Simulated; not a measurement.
# Gap series from Pt(110) / 4.0 Å vacuum / Pt(110), part 2 of 2

The current across several gaps between the same faces, first Pt(110) / 4.0 Å vacuum / Pt(110).

unnamed code; plane-wave DFT, PBE, PAW files; density and current solved under bias between two reservoirs (Landauer), atoms on ideal sites; PAW set soft_1.

So far. Step 2 (The sweep at 4.0 Å): I/V at 0.4 V is 0.4499 G0 per cell. The conductance at 0 V is 1.4 times that: the 0 V transmission averaged over ±0.2 eV is 0.60; the step from there to 0.45 is the change of the transmission under bias.

## (3) Gap of 5.5 Å, plane to plane

The electrodes are moved to 5.5 Å; the physical settings stay.

 

The cell differs from the one that the last finished run ended in (c 62.370 → 63.870 Å).

File input.yaml:

```yaml
crystal:
  lattice:
    - [2.7731313745, 0.0, 0.0]
    - [0.0, 3.9218, 0.0]
    - [0.0, 0.0, 63.8701019913]
  atoms:
    - { symbol: Pt, position: [0.0, 0.0, 0.1095974452] }
    - { symbol: Pt, position: [0.5, 0.5, 0.1313065961] }
    - { symbol: Pt, position: [0.0, 0.0, 0.1530157471] }
    - { symbol: Pt, position: [0.5, 0.5, 0.1747248981] }
    - { symbol: Pt, position: [0.0, 0.0, 0.1964340491] }
    - { symbol: Pt, position: [0.5, 0.5, 0.2181432001] }
    - { symbol: Pt, position: [0.0, 0.0, 0.239852351] }
    - { symbol: Pt, position: [0.5, 0.5, 0.261561502] }
    - { symbol: Pt, position: [0.0, 0.0, 0.283270653] }
    - { symbol: Pt, position: [0.5, 0.5, 0.304979804] }
    - { symbol: Pt, position: [0.0, 0.0, 0.326688955] }
    - { symbol: Pt, position: [0.5, 0.5, 0.3483981059] }
    - { symbol: Pt, position: [0.0, 0.0, 0.3701072569] }
    - { symbol: Pt, position: [0.5, 0.5, 0.3918164079] }
    - { symbol: Pt, position: [0.0, 0.0, 0.4135255589] }
    - { symbol: Pt, position: [0.5, 0.5, 0.4352347099] }
    - { symbol: Pt, position: [0.0, 0.0, 0.4569438608] }
    - { symbol: Pt, position: [0.0, 0.0, 0.5430561392] }
    - { symbol: Pt, position: [0.5, 0.5, 0.5647652901] }
    - { symbol: Pt, position: [0.0, 0.0, 0.5864744411] }
    - { symbol: Pt, position: [0.5, 0.5, 0.6081835921] }
    - { symbol: Pt, position: [0.0, 0.0, 0.6298927431] }
    - { symbol: Pt, position: [0.5, 0.5, 0.6516018941] }
    - { symbol: Pt, position: [0.0, 0.0, 0.673311045] }
    - { symbol: Pt, position: [0.5, 0.5, 0.695020196] }
    - { symbol: Pt, position: [0.0, 0.0, 0.716729347] }
    - { symbol: Pt, position: [0.5, 0.5, 0.738438498] }
    - { symbol: Pt, position: [0.0, 0.0, 0.760147649] }
    - { symbol: Pt, position: [0.5, 0.5, 0.7818567999] }
    - { symbol: Pt, position: [0.0, 0.0, 0.8035659509] }
    - { symbol: Pt, position: [0.5, 0.5, 0.8252751019] }
    - { symbol: Pt, position: [0.0, 0.0, 0.8469842529] }
    - { symbol: Pt, position: [0.5, 0.5, 0.8686934039] }
    - { symbol: Pt, position: [0.0, 0.0, 0.8904025548] }
kpoints:
  mp_grid: { grid: [7, 5, 1] }
hamiltonian:
  xc: pbe
  pseudopotentials: { kind: paw, paw: { folder: soft_1 } }
scf:
  occupations: { method: fermi_dirac, width: 0.1 }
  max_iter: 80
output:
  current_voltage:
    leads: [[7, 9], [24, 26]]
    bias: [0.4, 0.8]
    kmesh: [16, 12]
    de: 0.036
    electrode_ends: [16, 17]
  write_potential: true
  write_density: true
  volumetric_format: npy
```

The run is started by

```bash
$ dft run input.yaml --threads 4 --pin off --max-ram 15360MiB --backend cpu --events-out ev --progress --plain --runs-dir out
```

Numbers of over 12 decimals in the logs are rounded to 6 here.

What it wrote:

```text
[...]
Crystal: 34 atoms, lattice volume = 694.630 Å³
Basis set: ecut = 420 eV, 13553 PW (Γ)
Bands: 368, of which v1, the nominal top of the filled ones, is band 306 counted from 1 (305 counted from 0)
Symmetry: 8 space group operations
[...]
k-points: 12 of 35
[...]
SCF iter   1: F=—  HF=-425846.623223 eV  |F-HF|=—  |Δ(HF+E_count)|=         —  Δρ=7.60e-2  dr2=9.21e1  ethr=3.10e-3  ⟨swp⟩=6.3  Hψ=16508  notcnv=0  defer=205
[...]
SCF iter  13: F=-425835.234344 eV  HF=-425835.234344 eV  |F-HF|=5.72e-8  |Δ(HF+E_count)|=   9.31e-9  Δρ=1.42e-6  dr2=6.02e-8  ethr=1.63e-11  ⟨swp⟩=2.9  Hψ=9225  notcnv=0
SCF 1 converged in 13 iterations: F = -425835.234344 eV  dr2 = 6.02e-8
[...]
bias +0 V, iteration  1: dr2 3.95e-1 eV, mean Fermi level 15.8632 eV
bias +0 V, iteration  2: dr2 8.78e-3 eV, mean Fermi level 15.8618 eV
bias +0 V, iteration  3: dr2 4.04e-3 eV, mean Fermi level 15.8645 eV
bias +0 V, iteration  4: dr2 4.40e-4 eV, mean Fermi level 15.8640 eV
bias +0 V, iteration  5: dr2 9.65e-5 eV, mean Fermi level 15.8647 eV
bias +0 V, iteration  6: dr2 1.22e-5 eV, mean Fermi level 15.8644 eV
bias +0 V, iteration  7: dr2 3.60e-6 eV, mean Fermi level 15.8646 eV
bias +0 V, iteration  8: dr2 4.98e-7 eV, mean Fermi level 15.8645 eV
bias +0 V, iteration  9: dr2 5.11e-8 eV, mean Fermi level 15.8645 eV
bias +0.4 V, iteration  1: dr2 1.98e3 eV, mean Fermi level 15.8878 eV
bias +0.4 V, iteration  2: dr2 3.24e2 eV, mean Fermi level 15.8694 eV
bias +0.4 V, iteration  3: dr2 1.33e0 eV, mean Fermi level 15.8621 eV
bias +0.4 V, iteration  4: dr2 1.01e-1 eV, mean Fermi level 15.8646 eV
bias +0.4 V, iteration  5: dr2 2.15e-3 eV, mean Fermi level 15.8645 eV
bias +0.4 V, iteration  6: dr2 6.30e-4 eV, mean Fermi level 15.8646 eV
bias +0.4 V, iteration  7: dr2 1.18e-5 eV, mean Fermi level 15.8646 eV
bias +0.4 V, iteration  8: dr2 2.24e-5 eV, mean Fermi level 15.8646 eV
bias +0.4 V, iteration  9: dr2 1.11e-6 eV, mean Fermi level 15.8646 eV
bias +0.4 V, iteration 10: dr2 6.04e-8 eV, mean Fermi level 15.8646 eV
bias +0.8 V, iteration  1: dr2 3.34e-3 eV, mean Fermi level 15.8649 eV
bias +0.8 V, iteration  2: dr2 2.89e-3 eV, mean Fermi level 15.8647 eV
bias +0.8 V, iteration  3: dr2 7.69e-5 eV, mean Fermi level 15.8648 eV
bias +0.8 V, iteration  4: dr2 4.97e-6 eV, mean Fermi level 15.8648 eV
bias +0.8 V, iteration  5: dr2 1.81e-6 eV, mean Fermi level 15.8648 eV
bias +0.8 V, iteration  6: dr2 1.70e-7 eV, mean Fermi level 15.8648 eV
bias +0.8 V, iteration  7: dr2 5.86e-8 eV, mean Fermi level 15.8648 eV
transmission: 274 of 2709 steps passed
transmission: 544 of 2709 steps passed
[...]
transmission: 2772 of 2772 steps passed
[...]
SCF converged after 13 iterations
Free energy (F): -425835.234344 eV
[...]
Internal energy: -425833.282258 eV  (E = F + TS)
E sigma→0 (E₀):  -425834.258301 eV
Entropy (-TS):   -1.952086 eV (-57.414 meV/atom)
Fermi energy:    15.857700 eV
[...]
--- Band table (eV; the first three rows and the last of 12) ---
  k-point 0: bands = [... 302 lower, 15.5202, 15.6031, 15.7059, 15.7060, 15.7106, 15.7106, 15.8209, 15.8209, ... 58 higher]
  k-point 1: bands = [... 302 lower, 15.4729, 15.5334, 15.6305, 15.6305, 15.6521, 15.6522, 15.8506, 15.8506, ... 58 higher]
  k-point 2: bands = [... 302 lower, 15.4098, 15.4180, 15.5581, 15.5581, 15.5709, 15.5710, 15.6435, 15.6530, ... 58 higher]
  k-point 11: bands = [... 302 lower, 15.9377, 15.9462, 16.0767, 16.0767, 16.0989, 16.1019, 16.3499, 16.3530, ... 58 higher]
--- Current–voltage curve ---
[...]
electrodes : end at 29.19 and 34.69 Å
  density    : 385 bands, filled at a thermal energy of 1.000e-1 eV; current at 300 K
[...]
At 0 V the conductance is 3.4228e-6 S, 3.1472e13 S/m².
```

Elapsed: 35 min, on 4 threads of Arm Neoverse V2, shared host; peak memory 7.2 GiB.

This step gave:

```
free energy                               : -425835.2343 eV
energy at zero smearing                   : -425834.2583 eV
Fermi energy                              : 15.86 eV
conductance at 0 V                        : 3.15e13 S/m²
conductance at 0 V per cell               : 0.04418 G₀
current at 0.4 V                          : 1.01e-6 A
voltage drop at 0.4 V                     : 0.3976 V
current at 0.8 V                          : 1.86e-6 A
voltage drop at 0.8 V                     : 0.7959 V
I/V at the lowest positive bias, per cell : 0.03273 G₀
```

Cell area 10.876 Å². The current through one cell, I by bias:

```tsv
bias (V)	current through one cell, I (μA)
0.000	0
0.400	1.01
0.800	1.86
```

Curves for up to five of the biases; the window between the two Fermi levels is ±V/2. Transmission per spin, zone mean against energy, zero at the mean Fermi level; read off at these points:

```tsv
energy (eV)	0 V	0.4 V	0.8 V
-0.684	-	-	0.0230
-0.648	-	-	0.0243
-0.576	-	-	0.0277
-0.540	-	-	0.0296
-0.504	-	-	0.0299
-0.432	-	0.0423	0.0297
-0.396	-	0.0381	0.0301
-0.360	-	0.0371	0.0281
-0.324	-	0.0368	0.0260
-0.252	0.0480	0.0361	0.0272
-0.216	0.0482	0.0352	0.0276
-0.180	0.0477	0.0356	0.0272
-0.144	0.0490	0.0322	0.0273
-0.108	0.0455	0.0322	0.0265
-0.072	0.0463	0.0313	0.0277
-0.036	0.0448	0.0306	0.0273
0.000	0.0434	0.0326	0.0290
0.036	0.0449	0.0337	0.0304
0.072	0.0343	0.0335	0.0320
0.108	0.0357	0.0339	0.0313
0.180	0.0408	0.0316	0.0332
0.216	0.0310	0.0314	0.0341
0.252	0.0330	0.0288	0.0343
0.324	-	0.0280	0.0337
0.360	-	0.0271	0.0339
0.396	-	0.0286	0.0327
0.432	-	0.0287	0.0313
0.504	-	-	0.0284
0.540	-	-	0.0284
0.576	-	-	0.0284
0.648	-	-	0.0292
0.684	-	-	0.0296
```

Table of open channels of the leads at 0 V, zone mean by energy, zero at the Fermi level:

```tsv
energy (eV)	channels left	channels right
-0.288	3.29	3.29
-0.252	3.27	3.27
-0.216	3.36	3.36
-0.180	3.36	3.36
-0.144	3.39	3.39
-0.108	3.14	3.14
-0.072	3.12	3.12
-0.036	3.02	3.02
0.000	3.04	3.04
0.036	2.80	2.80
0.072	2.57	2.57
0.108	2.34	2.34
0.144	2.16	2.16
0.180	2.01	2.01
0.216	1.96	1.96
0.252	1.94	1.94
0.288	1.84	1.84
```

Table of Hartree potential energy less that at 0 V, planar mean by z:

```tsv
z (Å)	0.4 V (eV)	0.8 V (eV)
0	-2.9e-4	-0.00105
2	0.0711	0.142
4	0.142	0.285
6	0.197	0.395
8	0.200	0.400
10	0.200	0.400
12	0.200	0.400
14	0.200	0.400
16	0.199	0.399
18	0.199	0.398
20	0.198	0.397
22	0.199	0.398
24	0.199	0.398
26	0.200	0.400
28	0.198	0.395
30	0.193	0.386
32	-0.00985	-0.0184
34	-0.196	-0.393
36	-0.198	-0.396
38	-0.199	-0.399
40	-0.199	-0.398
42	-0.199	-0.398
44	-0.199	-0.398
46	-0.199	-0.398
48	-0.199	-0.398
50	-0.200	-0.399
52	-0.200	-0.399
54	-0.200	-0.399
56	-0.200	-0.399
58	-0.195	-0.391
60	-0.138	-0.277
62	-0.0669	-0.135
```

I/V at 0.4 V is 0.03273 G0 per cell, against 0.4499 at 4 Å. The conductance at 0 V is 1.3 times that: the 0 V transmission averaged over ±0.2 eV is 0.043; the step from there to 0.033 is the change of the transmission under bias.

By hand for the two widest gaps: β = ln(0.450/0.0327) / (5.5 − 4) Å = 1.75 Å⁻¹, and ħ²β²/8m = 0.9525 eV Å² × β² = 2.91 eV.

## (4) Differences of the sweep at 4.0 Å

This step: plane-wave DFT, PBE, PAW files; density and current solved under bias between two reservoirs (Landauer), differences of the sweep; PAW set soft_1.

The dI/dV by differences by bias:

```tsv
bias (V)	dI/dV by differences (G0 a cell)
0.200	0.450
0.600	0.312
```

## (5) Differences of the sweep at 5.5 Å

The dI/dV by differences by bias:

```tsv
bias (V)	dI/dV by differences (G0 a cell)
0.200	0.0327
0.600	0.0273
```

## (6) Fit against the gap

 

This step: plane-wave DFT, PBE, PAW files; density and current solved under bias between two reservoirs (Landauer), atoms on ideal sites; fit of ln against the gap; PAW set soft_1.

Conductance at 0 V against gap:

```tsv
gap (Å)	conductance at 0 V (S/m²)
4.000	4.5e14
5.500	3.1e13
```

Table of current at 0.8 V by gap:

```tsv
gap (Å)	current at 0.8 V (μA)
4.000	23.6
5.500	1.86
```

## (7) Summary of results

| Property | Result |
| --- | --- |
| I/V at 0.4 V, gap 4 Å | 0.4499 G0 per cell |
| I/V at 0.4 V, gap 5.5 Å | 0.03273 G0 per cell |
| decay constant β between the two widest gaps | 1.75 Å⁻¹ |
| apparent barrier ħ²β²/8m from the widest gaps | 2.91 eV |

Between the two widest gaps the current (at 0.4 V) falls by a factor of 5.7 per ångström (β = 1.7 Å⁻¹), an apparent barrier of 2.9 eV. The gaps are counted from plane to plane of nuclei. An apparent barrier under the work function is expected while the two surface potentials overlap. The conductance at 0 V is 1.4 times I/V at 4 Å and 1.3 times I/V at 5.5 Å. At 5.5 Å the 0 V transmission averaged over ±0.2 eV is 0.043; the step from there to 0.033 is the change of the transmission under bias. The decay is taken from the current. At 0.8 V the share of the bias that falls between the cuts in the two leads rises from 92 % at 4 Å to 99.5 % at 5.5 Å. On every other k-point the current at 4 Å differs by up to 2.4 % (at 0.4 V), a sign, though no proof, that the mesh serves. Spin-orbit coupling is left out, which matters for Pt.

[Logs are printed without paths, hosts, clocks, repeated set-up lines and the standing remarks that a program may print on its own settings, such as how far it seeks lower states.]

[Hosts, paths, dates, database ids (printed as entryN), source tags and the programs' standing remarks are cut or masked in the printed files.]
